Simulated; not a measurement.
# H on Al(110), shortbridge start, 2x2 cell: work function, bands and core levels, part 2 of 3

Wanted: core-level shifts and unfolded surface bands for H on Al(110), shortbridge start, 2x2 cell.

DFT, PBE, plane-wave PAW, default files, scalar-relativistic.

So far, work function, lower face (eV): step 2 (the clean face) 3.94; step 3 (relaxing the atoms) 3.93.

## Step 4: Bands by layer (continued)

A(k,E), bottom over k along the path and E. Zero: Fermi level.

Values in eV⁻¹, 12 rows by 16 columns, each cell a mean:
```
0.59 0.46 0.46 0.27 0.30 0.60 0.59 0.87 1.11 0.64 0.14 0.31 0.54 0.40 0.49 0.54
0.08 0.14 0.55 0.56 0.74 0.71 0.51 0.84 0.58 0.57 0.75 0.54 0.58 0.59 0.12 0.09
0.21 0.31 0.26 0.57 0.46 0.61 0.83 0.30 0.53 0.77 0.71 0.72 0.54 0.76 0.32 0.20
0.57 0.38 0.37 0.23 0.22 0.71 0.56 0.48 0.53 0.58 0.36 0.55 0.59 0.33 0.44 0.56
0.08 0.11 0.22 0.68 0.89 0.49 0.48 0.31 0.07 0.52 0.86 0.52 0.76 0.25 0.12 0.09
0.16 0.22 0.31 0.35 0.19 0.31 0.40 0.17 0.47 0.54 0.59 0.61 0.55 0.26 0.21 0.18
0.30 0.47 0.40 0.34 0.33 0.28 0.23 0.39 0.27 0.18 0.57 0.97 0.34 0.38 0.28 0.22
0.36 0.18 0.36 0.25 0.21 0.09 0.16 0.35 0.23 0.43 0.73 0.62 0.38 0.20 0.36 0.43
0.20 0.33 0.23 0.07 0.06 0.09 0.23 0.29 0.69 0.51 0.26 0.43 0.50 0.29 0.19 0.19
0.29 0.42 0.18 0.12 0.13 0.21 0.11 0.33 0.14 0.33 0.26 0.06 0.32 0.52 0.32 0.19
0.44 0.23 0.23 0.25 0.24 0.13 0.19 0.24 0.37 0.14 0.02 0.01 0.20 0.34 0.52 0.55
0.41 0.14 0.03 0.06 0.06 0.08 0.26 0.13 0.02 0.01 0.01 0.01 0.02 0.30 0.29 0.36
```
Columns: k along the path (Å⁻¹) from 0 to 3.75 (not evenly spaced); rows upwards: E (eV) from -7.7 to 3.39.

Peaks of A(k,E) at the labelled points: for each region the eleven nearest the zero at most, each over 6 % of that point's highest, less those above the energy where the solved bands run out; weight and spread sum the levels within three half widths or 0.3 eV, so near peaks share levels. Peaks of the spectral function, the first 40 of 173 rows:

| point | weight on | E (eV) | A (1/eV) | weight near the peak | rms spread of levels (eV) |
| --- | --- | --- | --- | --- | --- |
| X | total | -3.06 | 0.638 | 0.134 | 0 |
| X | total | -2.5 | 0.825 | 0.543 | 0.147 |
| X | total | -2.2 | 1.203 | 0.341 | 0.007 |
| X | total | -1.36 | 0.893 | 0.26 | 0.006 |
| X | total | -0.06 | 3.408 | 1.434 | 0.113 |
| X | total | 0.18 | 1.899 | 1.434 | 0.113 |
| X | total | 0.76 | 0.623 | 0.131 | 0.009 |
| X | total | 1.06 | 1.137 | 0.324 | 0.003 |
| X | total | 1.84 | 0.303 | 0.07 | 0.025 |
| X | total | 2.22 | 0.218 | 0.028 | 0 |
| X | total | 2.88 | 3.264 | 0.995 | 0.004 |
| X | top | -3.06 | 0.16 | 0.032 | 0 |
| X | top | -2.5 | 0.241 | 0.165 | 0.146 |
| X | top | -2.2 | 0.37 | 0.106 | 0.007 |
| X | top | -1.36 | 0.24 | 0.069 | 0.012 |
| X | top | -0.06 | 0.991 | 0.403 | 0.11 |
| X | top | 0.16 | 0.502 | 0.403 | 0.11 |
| X | top | 0.76 | 0.189 | 0.04 | 0.014 |
| X | top | 1.06 | 0.344 | 0.098 | 0.003 |
| X | top | 1.84 | 0.077 | 0.016 | 0.028 |
| X | top | 2.22 | 0.069 | 0.009 | 0 |
| X | top | 2.88 | 1.124 | 0.344 | 0.007 |
| X | middle | -3.06 | 0.227 | 0.048 | 0 |
| X | middle | -2.5 | 0.257 | 0.162 | 0.148 |
| X | middle | -2.2 | 0.353 | 0.099 | 0.011 |
| X | middle | -1.36 | 0.247 | 0.071 | 0.002 |
| X | middle | -0.06 | 1.078 | 0.441 | 0.11 |
| X | middle | 0.16 | 0.553 | 0.441 | 0.11 |
| X | middle | 0.76 | 0.173 | 0.036 | 0.009 |
| X | middle | 1.06 | 0.312 | 0.089 | 0.006 |
| X | middle | 1.84 | 0.088 | 0.021 | 0.023 |
| X | middle | 2.88 | 0.659 | 0.199 | 0.002 |
| X | middle | 3.3 | 0.37 | 0.115 | 0.052 |
| X | bottom | -3.04 | 0.251 | 0.054 | 0 |
| X | bottom | -2.5 | 0.327 | 0.216 | 0.147 |
| X | bottom | -2.2 | 0.48 | 0.136 | 0.001 |
| X | bottom | -1.36 | 0.406 | 0.119 | 0.001 |
| X | bottom | -0.06 | 1.336 | 0.59 | 0.117 |
| X | bottom | 0.18 | 0.847 | 0.59 | 0.117 |
| X | bottom | 0.76 | 0.261 | 0.054 | 0.004 |

The DOS has structure finer than the step of the table below, so its rows give means over 0.5 eV, whole bins alone (the curve runs from -12.5 to 3.73 eV). Peaks (eV: height): total 0.93: 11.4, 1.62: 12.6, 2.12: 11.9, 3.23: 15.1; Al 3p 0.93: 7.73, 1.62: 8.73, 2.12: 8.31, 3.12: 9.37; Al 3s -0.68: 2.74, 0.03: 3.33, 1.52: 2.81, 3.23: 3.20; H 1s -6.58: 0.467, -5.28: 0.218, -4.38: 0.203, -1.27: 0.143.

DOS against E, zero at the Fermi level; means over each step; values in states/eV/cell:

| E (eV) | total | Al 3p | Al 3s | H 1s |
| --- | --- | --- | --- | --- |
| -11.5 | 0 | 0 | 0 | 0 |
| -11.0 | 0.0320 | 0.00636 | 0.0253 | 2.2e-4 |
| -10.5 | 1.39 | 0.407 | 0.971 | 0.00879 |
| -10.0 | 1.98 | 0.900 | 1.07 | 0.0112 |
| -9.5 | 2.05 | 1.13 | 0.901 | 0.0121 |
| -9.0 | 2.86 | 1.61 | 1.20 | 0.0398 |
| -8.5 | 3.96 | 2.24 | 1.63 | 0.0820 |
| -8.0 | 4.21 | 2.52 | 1.59 | 0.0896 |
| -7.5 | 4.17 | 2.52 | 1.50 | 0.131 |
| -7.0 | 4.31 | 2.67 | 1.46 | 0.159 |
| -6.5 | 5.57 | 3.25 | 1.92 | 0.354 |
| -6.0 | 5.37 | 3.24 | 1.91 | 0.176 |
| -5.5 | 6.10 | 3.58 | 2.30 | 0.168 |
| -5.0 | 6.54 | 3.92 | 2.42 | 0.147 |
| -4.5 | 6.50 | 4.00 | 2.27 | 0.162 |
| -4.0 | 6.34 | 3.96 | 2.16 | 0.144 |
| -3.5 | 6.72 | 4.38 | 2.15 | 0.0910 |
| -3.0 | 8.04 | 5.53 | 2.29 | 0.0809 |
| -2.5 | 8.85 | 6.61 | 2.01 | 0.0751 |
| -2.0 | 8.14 | 6.13 | 1.83 | 0.0388 |
| -1.5 | 7.78 | 5.41 | 2.09 | 0.0866 |
| -1.0 | 8.62 | 5.85 | 2.41 | 0.0842 |
| -0.5 | 7.92 | 5.20 | 2.35 | 0.0544 |
| 0.0 | 9.65 | 6.07 | 3.01 | 0.0905 |
| 0.5 | 10.6 | 7.05 | 2.94 | 0.0822 |
| 1.0 | 10.6 | 7.18 | 2.73 | 0.0596 |
| 1.5 | 11.5 | 7.88 | 2.63 | 0.0956 |
| 2.0 | 10.7 | 7.48 | 2.18 | 0.0649 |
| 2.5 | 8.90 | 5.95 | 1.87 | 0.0605 |
| 3.0 | 13.6 | 8.75 | 2.72 | 0.0761 |

This run's widths, added to any smearing of the DOS itself: Gaussian 0.45 eV, Lorentzian 0.2 eV plus 0.05 an eV of depth. The intensity by binding energy, zero at the Fermi level; values in % of the maximum within 13 eV:

| binding energy (eV) | 21.2 eV | 60 eV | 1486.7 eV | 2984.3 eV | 9251.7 eV |
| --- | --- | --- | --- | --- | --- |
| -1.0 | 3.12 | 3.98 | 4.09 | 4.11 | 4.13 |
| -0.5 | 7.21 | 9.45 | 9.87 | 9.95 | 10.0 |
| 0.0 | 41.0 | 54.6 | 58.0 | 58.6 | 59.0 |
| 0.5 | 64.7 | 93.4 | 95.4 | 95.7 | 95.9 |
| 1.0 | 72.0 | 99.3 | 98.4 | 98.2 | 98.1 |
| 1.5 | 68.4 | 93.7 | 89.5 | 88.7 | 88.2 |
| 2.0 | 60.2 | 94.8 | 85.0 | 83.1 | 81.8 |
| 2.5 | 67.1 | 98.8 | 89.7 | 88.0 | 86.9 |
| 3.0 | 71.0 | 94.0 | 93.4 | 93.2 | 93.2 |
| 3.5 | 72.6 | 84.5 | 89.3 | 90.3 | 91.1 |
| 4.0 | 80.6 | 80.2 | 87.7 | 89.3 | 90.6 |
| 4.5 | 84.7 | 80.5 | 89.2 | 91.2 | 92.7 |
| 5.0 | 85.1 | 79.1 | 89.8 | 92.2 | 94.0 |
| 5.5 | 88.0 | 76.4 | 86.6 | 89.0 | 90.7 |
| 6.0 | 90.0 | 70.9 | 78.0 | 79.9 | 81.3 |
| 6.5 | 99.7 | 67.7 | 71.4 | 73.1 | 74.2 |
| 7.0 | 79.8 | 59.5 | 63.5 | 64.9 | 65.9 |
| 7.5 | 64.3 | 54.7 | 60.8 | 62.2 | 63.2 |
| 8.0 | 54.8 | 51.5 | 59.5 | 61.2 | 62.4 |
| 8.5 | 47.3 | 46.8 | 56.5 | 58.4 | 59.7 |
| 9.0 | 35.1 | 37.3 | 46.7 | 48.4 | 49.5 |
| 9.5 | 24.9 | 28.6 | 37.8 | 39.4 | 40.5 |
| 10.0 | 21.0 | 24.2 | 34.8 | 36.7 | 38.0 |
| 10.5 | 15.3 | 17.0 | 26.2 | 27.9 | 29.0 |
| 11.0 | 7.38 | 7.95 | 12.0 | 12.7 | 13.2 |
| 11.5 | - | 3.97 | 5.58 | 5.87 | 6.07 |
| 12.0 | - | 2.55 | 3.41 | 3.57 | 3.68 |

Maxima picked by a test of local sharpness, so broad peaks and shoulders can be missing; peaks within 0.45 eV of a curve's cut are left out. Valence peaks, by row:

| photon energy (eV) | binding energy (eV) | height (% of the maximum within 13 eV) | main shell | its share (%) |
| --- | --- | --- | --- | --- |
| 21.2 | 6.5 | 100 | H 1s | 64.97 |
| 21.2 | 4.35 | 85.42 | H 1s | 48.72 |
| 21.2 | 1.2 | 73.93 | Al 3s | 46.52 |
| 60 | 4.3 | 81.17 | Al 3p | 51.19 |
| 60 | 2.4 | 99.23 | Al 3p | 65.4 |
| 60 | 0.85 | 100 | Al 3p | 59.01 |
| 1487 | 5.05 | 89.91 | Al 3s | 88.14 |
| 1487 | 3.1 | 93.67 | Al 3s | 83.99 |
| 1487 | 0.8 | 100 | Al 3s | 84.06 |
| 2984 | 5.05 | 92.33 | Al 3s | 94.2 |
| 2984 | 3.15 | 93.78 | Al 3s | 92.06 |
| 2984 | 0.8 | 100 | Al 3s | 91.99 |
| 9252 | 5.1 | 94.16 | Al 3s | 98.27 |
| 9252 | 3.15 | 93.99 | Al 3s | 97.58 |
| 9252 | 0.8 | 100 | Al 3s | 97.56 |

The planar mean, electrostatic potential oscillates, so the rows of the table below give means over windows of 1 Å about each position, cut where the curve ends. Its maxima inside the range that stand out by 2 % of the span (Å: eV): 8.9: -4.18, 10.3: -4.22, 11.8: -4.31. Its minima: 8.2: -5.18, 9.6: -5.24, 11.1: -5.21, 12.5: -5.72.

From the Fermi level. The planar mean, electrostatic potential by z; means over each step:

| z (Å) | planar mean, electrostatic potential (eV) |
| --- | --- |
| 0 | 3.93 |
| 1 | 3.92 |
| 2 | 3.92 |
| 3 | 3.92 |
| 4 | 3.92 |
| 5 | 3.83 |
| 6 | 2.86 |
| 7 | -1.96 |
| 8 | -4.66 |
| 9 | -4.49 |
| 10 | -4.70 |
| 11 | -4.84 |
| 12 | -4.83 |
| 13 | -4.40 |
| 14 | -0.351 |
| 15 | 3.34 |
| 16 | 3.88 |
| 17 | 3.92 |
| 18 | 3.93 |
| 19 | 3.93 |
| 20 | 3.93 |
| 21 | 3.93 |

Shapes are the site's partial DOS without matrix elements, which overweights lines from ligand s bands. Intensity against emission energy less the core level's binding energy, zero at the Fermi level; read off at these points; values in % of the unpolarised maximum:

| emission energy less the core level's binding energy (eV) | Al K-beta | Al K-beta, E along x | Al K-beta, E along y | Al K-beta, E along z | Al L2,3 |
| --- | --- | --- | --- | --- | --- |
| -12.00 | 2.44 | 2.43 | 2.66 | 2.23 | 2.64 |
| -11.50 | 3.51 | 3.48 | 3.78 | 3.28 | 5.04 |
| -11.00 | 5.79 | 5.71 | 6.15 | 5.50 | 13.0 |
| -10.50 | 9.97 | 10.1 | 10.8 | 9.02 | 28.0 |
| -10.00 | 15.3 | 16.1 | 17.1 | 12.6 | 37.4 |
| -9.50 | 20.9 | 22.2 | 23.5 | 17.1 | 40.6 |
| -9.00 | 27.6 | 27.9 | 30.0 | 24.8 | 49.2 |
| -8.50 | 34.2 | 33.7 | 37.1 | 31.9 | 58.9 |
| -8.00 | 39.2 | 39.4 | 43.8 | 34.3 | 61.8 |
| -7.50 | 43.0 | 43.9 | 49.7 | 35.3 | 62.4 |
| -7.00 | 46.9 | 46.6 | 54.9 | 39.0 | 65.3 |
| -6.50 | 51.3 | 49.3 | 59.3 | 45.2 | 72.8 |
| -6.00 | 55.7 | 53.0 | 64.3 | 49.7 | 81.3 |
| -5.50 | 59.9 | 57.6 | 69.4 | 52.7 | 90.4 |
| -5.00 | 63.7 | 61.1 | 76.1 | 53.8 | 93.7 |
| -4.50 | 67.0 | 65.1 | 81.0 | 55.0 | 92.4 |
| -4.00 | 70.6 | 69.1 | 84.0 | 58.9 | 90.2 |
| -3.50 | 78.6 | 76.2 | 89.2 | 70.4 | 90.7 |
| -3.00 | 90.2 | 87.5 | 94.1 | 89.0 | 91.4 |
| -2.50 | 98.8 | 94.7 | 98.7 | 103 | 85.3 |
| -2.38 | 99.7 | 95.1 | 99.3 | 105 | 83.8 |
| -2.28 | 100.0 | 95.1 | 99.2 | 106 | 82.6 |
| -2.00 | 98.5 | 93.7 | 95.4 | 106 | 80.8 |
| -1.50 | 93.8 | 92.3 | 81.6 | 107 | 87.3 |
| -1.38 | 93.1 | 92.1 | 79.3 | 108 | 90.3 |
| -1.00 | 90.7 | 89.4 | 76.9 | 105 | 98.3 |
| -0.50 | 78.7 | 77.7 | 67.7 | 89.2 | 95.9 |
| 0.00 | 48.7 | 49.7 | 40.2 | 52.9 | 56.8 |
| 0.50 | 18.8 | 19.4 | 15.6 | 19.8 | 10.5 |
| 1.00 | 7.60 | 7.64 | 6.68 | 8.04 | 1.37 |

The spectra weight each projected shell by its atomic cross section (Dirac–Hartree–Slater) and angular factor, for linear light with the analyser at 30° from the polarisation. Broadening, on top of any smearing of the DOS itself: a Gaussian of 0.45 eV and a Lorentzian of 0.2 eV plus 0.05 times the binding energy (full widths), Fermi edge at 77 K. Each atom is damped by exp[−depth/(λ cos θ)], θ = 0° from the normal, λ from the universal curve. Curves are cut 10 eV under the photon energy, above any shell that the free atom's threshold puts out of reach, or at the lower edge of the window: 11.2 eV at 21.2 eV, 12.5 eV at 60 eV, 12.5 eV at 1486.7 eV, 12.5 eV at 2984.3 eV and 12.5 eV at 9251.7 eV. Dipole terms alone, which is rough above 3 keV; no background, satellites or final-state effects.

Share of each shell in the spectrum's area (%), by photon energy:

| shell | 21.2 eV | 60 eV | 1486.7 eV | 2984.3 eV | 9251.7 eV |
| --- | --- | --- | --- | --- | --- |
| H 1s | 42.8 | 4.5 | 0.1 | 0.0 | 0.0 |
| Al 3s | 42.9 | 42.4 | 86.4 | 93.3 | 98.0 |
| Al 3p | 14.3 | 53.1 | 13.6 | 6.7 | 2.0 |

Cross sections used, in Mb an electron:

| shell | 21.2 eV | 60 eV | 1486.7 eV | 2984.3 eV | 9251.7 eV |
| --- | --- | --- | --- | --- | --- |
| H 1s | 1.9 | 0.092 | 3.0e-6 | 2.9e-7 | 6.0e-9 |
| Al 3s | 0.15 | 0.11 | 3.5e-4 | 6.3e-5 | 2.9e-6 |
| Al 3p | 0.070 | 0.084 | 4.0e-5 | 3.8e-6 | 5.9e-8 |

Regions along c: top from 12.6 to 18.3 Å, middle from 9.3 to 12.6 Å, bottom from 3.5 to 9.3 Å.

States with weight above 0.08 nearest the zero at X of the zone, within the window kept, -8.0 to 3.4 eV (levels that the program groups as degenerate share a row):

| E (eV) | weight, total | weight, top | weight, middle | weight, bottom |
| --- | --- | --- | --- | --- |
| -3.04 | 0.13 | 0.03 | 0.05 | 0.05 |
| -2.51 | 0.20 | 0.06 | 0.06 | 0.08 |
| -2.21 | 0.34 | 0.11 | 0.10 | 0.14 |
| -1.36 | 0.26 | 0.07 | 0.07 | 0.12 |
| -0.06 | 1.00 | 0.29 | 0.32 | 0.39 |
| 0.18 | 0.44 | 0.11 | 0.12 | 0.20 |
| 0.76 | 0.13 | 0.04 | 0.04 | 0.05 |
| 1.06 | 0.32 | 0.10 | 0.09 | 0.14 |
| 2.88 | 0.99 | 0.34 | 0.20 | 0.45 |
| 3.31 | 0.31 | 0.09 | 0.08 | 0.13 |

States with weight above 0.08 nearest the zero at Γ of the zone, within the window kept, -8.0 to 3.4 eV (levels that the program groups as degenerate share a row):

| E (eV) | weight, total | weight, top | weight, middle | weight, bottom |
| --- | --- | --- | --- | --- |
| -1.36 | 0.40 | 0.12 | 0.11 | 0.18 |
| -1.00 | 0.91 | 0.05 | 0.66 | 0.20 |
| -0.83 | 1.00 | 0.20 | 0.34 | 0.46 |
| -0.80 | 0.46 | 0.13 | 0.15 | 0.18 |
| 0.18 | 0.26 | 0.06 | 0.07 | 0.13 |
| 0.76 | 0.87 | 0.17 | 0.32 | 0.38 |
| 1.70 | 0.87 | 0.24 | 0.31 | 0.32 |
| 1.79 | 0.12 | 0.04 | 0.04 | 0.04 |
| 1.84 | 0.67 | 0.20 | 0.17 | 0.29 |
| 2.21 | 0.29 | 0.14 | 0.05 | 0.09 |

States with weight above 0.08 nearest the zero at Y of the zone, within the window kept, -8.0 to 3.4 eV (levels that the program groups as degenerate share a row):

| E (eV) | weight, total | weight, top | weight, middle | weight, bottom |
| --- | --- | --- | --- | --- |
| -1.58 | 1.00 | 0.31 | 0.32 | 0.36 |
| -1.36 | 0.10 | 0.03 | 0.04 | 0.03 |
| 0.18 | 0.14 | 0.06 | 0.05 | 0.04 |
| 0.22 | 0.17 | 0.06 | 0.04 | 0.07 |
| 0.51 | 0.83 | 0.30 | 0.18 | 0.35 |
| 1.06 | 0.57 | 0.18 | 0.20 | 0.20 |
| 1.66 | 1.00 | 0.09 | 0.69 | 0.22 |
| 1.70 | 0.12 | 0.01 | 0.09 | 0.03 |
| 1.79 | 0.88 | 0.06 | 0.63 | 0.19 |
| 1.84 | 0.18 | 0.03 | 0.06 | 0.09 |

States with weight above 0.08 nearest the zero at S of the zone, within the window kept, -8.0 to 3.4 eV (levels that the program groups as degenerate share a row):

| E (eV) | weight, total | weight, top | weight, middle | weight, bottom |
| --- | --- | --- | --- | --- |
| -1.36 | 0.24 | 0.06 | 0.07 | 0.11 |
| -1.34 | 1.00 | 0.22 | 0.34 | 0.44 |
| -0.80 | 0.54 | 0.16 | 0.18 | 0.20 |
| 0.18 | 0.17 | 0.04 | 0.07 | 0.05 |
| 0.22 | 0.83 | 0.32 | 0.22 | 0.29 |
| 0.51 | 0.17 | 0.05 | 0.05 | 0.07 |
| 0.69 | 1.00 | 0.27 | 0.34 | 0.40 |
| 0.85 | 1.00 | 0.26 | 0.38 | 0.35 |
| 1.75 | 0.99 | 0.34 | 0.20 | 0.44 |
| 1.84 | 0.09 | 0.03 | 0.03 | 0.03 |

The largest force component on a free atom is 0.086 eV/Å, so the geometry isn't quite at rest for these settings. At the Fermi level the DOS is 10.14 states/eV a cell, and on the broadened curves Al 3p holds 62 % of the total there.

## Step 5: Without the dipole correction

Leaving out the dipole correction shows the spurious field between unlike faces.

The input, input.yaml:

```yaml
crystal:
  lattice:
    - [8.08, 0.0, 0.0]
    - [0.0, 5.713422792, 0.0]
    - [0.0, 0.0, 21.863422792]
  atoms:
    - { symbol: H, position: [0.000304662, 0.25, 0.6539944011] }
    - { symbol: Al, position: [2.10688e-05, -0.0025884776, 0.6023867783] }
    - { symbol: Al, position: [0.5000072831, 0.001309795, 0.6000138837] }
    - { symbol: Al, position: [2.10688e-05, 0.5025884776, 0.6023867783] }
    - { symbol: Al, position: [0.5000072831, 0.498690205, 0.6000138837] }
    - { symbol: Al, position: [0.2480201837, 0.25, 0.5383283468] }
    - { symbol: Al, position: [0.7520530843, 0.25, 0.5383665232] }
    - { symbol: Al, position: [0.2500162945, 0.75, 0.5402735255] }
    - { symbol: Al, position: [0.7499800187, 0.75, 0.5402669253] }
    - { symbol: Al, position: [0.0, 0.0, 0.473700367] }
    - { symbol: Al, position: [0.5, 0.0, 0.473700367] }
    - { symbol: Al, position: [0.0, 0.5, 0.473700367] }
    - { symbol: Al, position: [0.5, 0.5, 0.473700367] }
    - { symbol: Al, position: [0.25, 0.25, 0.40836953] }
    - { symbol: Al, position: [0.75, 0.25, 0.40836953] }
    - { symbol: Al, position: [0.25, 0.75, 0.40836953] }
    - { symbol: Al, position: [0.75, 0.75, 0.40836953] }
    - { symbol: Al, position: [0.0, 0.0, 0.343038694] }
    - { symbol: Al, position: [0.5, 0.0, 0.343038694] }
    - { symbol: Al, position: [0.0, 0.5, 0.343038694] }
    - { symbol: Al, position: [0.5, 0.5, 0.343038694] }
kpoints:
  mp_grid: { grid: [6, 8, 1] }
scf:
  occupations: { method: fermi_dirac, width: 0.05 }
  n_extra_bands: 25
hamiltonian:
  xc: pbe
  pseudopotentials: { kind: paw }
output:
  forces: true
  write_potential: true
  volumetric_format: []
  dos:
    projected:
      site_lists:
        adsorbate: [0]
        layer_1: [1, 2, 3, 4]
        layer_2: [5, 6, 7, 8]
        layer_3: [9, 10, 11, 12]
        other_layers: [13, 14, 15, 16, 17, 18, 19, 20]
    de: 0.05
    e_range: [-30, 12]
    method: { smearing: { sigma: 0.15, scheme: gaussian } }
```

Command:

```
$ dft run input.yaml --threads 4 --pin off --max-ram 12288MiB --backend cpu --events-out ev --progress --plain --runs-dir out
```

It took 35 s on 4 threads of Intel Xeon Platinum 8488C (Sapphire Rapids), shared host; peak memory 2 GiB.

Residual by cycle:

cycle, log10 residual and a bar from the least value:
```
        1       -0.9 ##############################
        2       -2.1 #########################
        3       -3.1 #####################
        4       -4.4 ###############
        5       -5.8 #########
        6       -7.0 ####
        7       -8.0
```

The run finished; it serves as a test, and its numbers are not taken as the result.

## Step 6: Z+1 stand-in on atom 2

System of this step: Al19SiH. The cell holds 21 atoms: 1 H, 1 Si and 19 Al. Cell: a = 8.080 Å, b = 5.713 Å, c = 21.863 Å, α = 90.0°, β = 90.0°, γ = 90.0°. It derives from Al. Regions: ad, 1 atom (1 H); L1, 4 atoms (1 Si and 3 Al); L2, 4 atoms (4 Al); L3, 4 atoms (4 Al); rest, 8 atoms (8 Al). Vacuum lies along c.

An atom with a screened core hole acts much like the next element, so total energies with that element on different sites give core-level shifts.

input.yaml, as its differences from that of step 5:

```diff
@@ -7,3 +7,3 @@
     - { symbol: H, position: [0.000304662, 0.25, 0.6539944011] }
-    - { symbol: Al, position: [2.10688e-05, -0.0025884776, 0.6023867783] }
+    - { symbol: Si, position: [2.10688e-05, -0.0025884776, 0.6023867783] }
     - { symbol: Al, position: [0.5000072831, 0.001309795, 0.6000138837] }
@@ -31,3 +31,3 @@
   occupations: { method: fermi_dirac, width: 0.05 }
-  n_extra_bands: 25
+  n_extra_bands: 18
 hamiltonian:
@@ -39,12 +39,4 @@
   volumetric_format: []
-  dos:
-    projected:
-      site_lists:
-        adsorbate: [0]
-        layer_1: [1, 2, 3, 4]
-        layer_2: [5, 6, 7, 8]
-        layer_3: [9, 10, 11, 12]
-        other_layers: [13, 14, 15, 16, 17, 18, 19, 20]
-    de: 0.05
-    e_range: [-30, 12]
-    method: { smearing: { sigma: 0.15, scheme: gaussian } }
+efield:
+  axis: 3
+  dipole_correction: true
```

The job ended after 31 s (4 threads; peak memory 2.1 GiB).

Numbers from this step:

```
free energy             : -10857.8510 eV
energy at zero smearing : -10857.8072 eV
smearing term TS        : 0.08756 eV
Fermi energy            : 0.02791 eV
symmetry operations     : 1
```

## Step 7: Z+1 stand-in on atom 5

System of this step: Al19SiH. The cell holds 21 atoms: 1 H, 19 Al and 1 Si. Cell: a = 8.080 Å, b = 5.713 Å, c = 21.863 Å, α = 90.0°, β = 90.0°, γ = 90.0°. It derives from Al. Regions: ad, 1 atom (1 H); L1, 4 atoms (3 Al and 1 Si); L2, 4 atoms (4 Al); L3, 4 atoms (4 Al); rest, 8 atoms (8 Al). Vacuum lies along c.

The same swap on atom 5.

input.yaml, as its differences from that of step 6:

```diff
@@ -7,6 +7,6 @@
     - { symbol: H, position: [0.000304662, 0.25, 0.6539944011] }
-    - { symbol: Si, position: [2.10688e-05, -0.0025884776, 0.6023867783] }
+    - { symbol: Al, position: [2.10688e-05, -0.0025884776, 0.6023867783] }
     - { symbol: Al, position: [0.5000072831, 0.001309795, 0.6000138837] }
     - { symbol: Al, position: [2.10688e-05, 0.5025884776, 0.6023867783] }
-    - { symbol: Al, position: [0.5000072831, 0.498690205, 0.6000138837] }
+    - { symbol: Si, position: [0.5000072831, 0.498690205, 0.6000138837] }
     - { symbol: Al, position: [0.2480201837, 0.25, 0.5383283468] }
```

Elapsed: 33 s, on 4 threads; peak memory 2.1 GiB.

This step gave:

* free energy: -10858.0275 eV
* energy at zero smearing: -10857.9817 eV
* smearing term TS: 0.09157 eV
* Fermi energy: 0.01195 eV

(Continued in part 3 of 3.)

[Logs are printed without paths, hosts, clocks, repeated set-up lines and the standing remarks that a program may print on its own settings, such as how far it seeks lower states.]

[Hosts, paths, dates, database ids (printed as entryN), source tags and the programs' standing remarks are cut or masked in the printed files.]

[Maps of the electrostatic potential energy from the program leave out the sawtooth potential of an applied field or a dipole correction, so their vacuum need not be flat; work functions include it.]
